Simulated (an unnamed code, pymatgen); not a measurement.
# Indexing a powder pattern

The list is the powder pattern of one crystalline phase, taken with Co Kα (mean) X-rays, λ = 1.79026 Å. It contains Sb and P.

Simulated with pymatgen: kinematic powder X-ray diffraction, neutral independent atoms without anomalous dispersion, Lorentz-polarisation factor of an unpolarised beam without monochromator; no thermal factor. In this Laue class inequivalent planes fall at the same angle; a line is named by one strong member, which may differ between radiations. Listed are lines of intensity 2 or more between 10° and 80°.

2θ in degrees (relative intensity): 32.009 (18), 32.475 (51), 37.538 (100), 53.826 (35), 54.439 (34), 64.011 (7.8), 64.562 (15), 64.837 (7.5), 66.930 (6.1), 68.005 (18)

Find the lattice, the cell and the symmetry.

The lines index on hexagonal axes, where 1/d² = 4(h² + hk + k²)/(3a²) + l²/c². Least squares over the listed lines gives 4/(3a²) = 0.087036 and 1/c² = 0.010541 Å⁻².

```
2θ (°)  1/d² obs  hkl  1/d² calc
32.009   0.09487  003    0.09487
32.475   0.09758  101    0.09758
37.538   0.12920  012    0.12920
53.826   0.25570  104    0.25570
54.439   0.26111  110    0.26111
64.011   0.35057  015    0.35057
64.562   0.35598  113    0.35598
64.837   0.35869  021    0.35869
66.930   0.37949  006    0.37949
68.005   0.39031  202    0.39031
```

Cell: a = 3.9140 Å, c = 9.7398 Å; volume 129.2 Å³.

All indices obey -h+k+l=3n, so the lattice is rhombohedrally centred (R). The space group sets no further condition on zones or rows. Absences alone leave R3, R-3, R32, R3m and R-3m; intensities must choose among them.

The lines alone don't give the cell's content. In the model, 3 formula units of SbP fill the cell, 21.5 Å³ a site, density 5.89 g/cm³.

Structure used (SbP, R-3m (no. 166)):

```
site  atom    x    y    z
  3b    Sb  2/3  1/3  5/6
  3a     P    0    0    0
```

A made-up structure: cell and coordinates come from a PBEsol relaxation of a made-up starting structure.

What the underlying runs cost (SbP), all on 4 threads of Arm Neoverse V1, shared host:

| program | run | level | atoms | k-mesh | cutoff | wall time |
| --- | --- | --- | --- | --- | --- | --- |
| pymatgen | X-ray powder pattern | – | – | – | – | 1.4 s |
| unnamed code | cell relaxation | PBEsol | 2 | 8×8×8 | 420 eV | 4.4 s |

[Logs are printed without paths, hosts, clocks, repeated set-up lines and the standing remarks that a program may print on its own settings, such as how far it seeks lower states.]

[A formula made up here can match a known compound.]
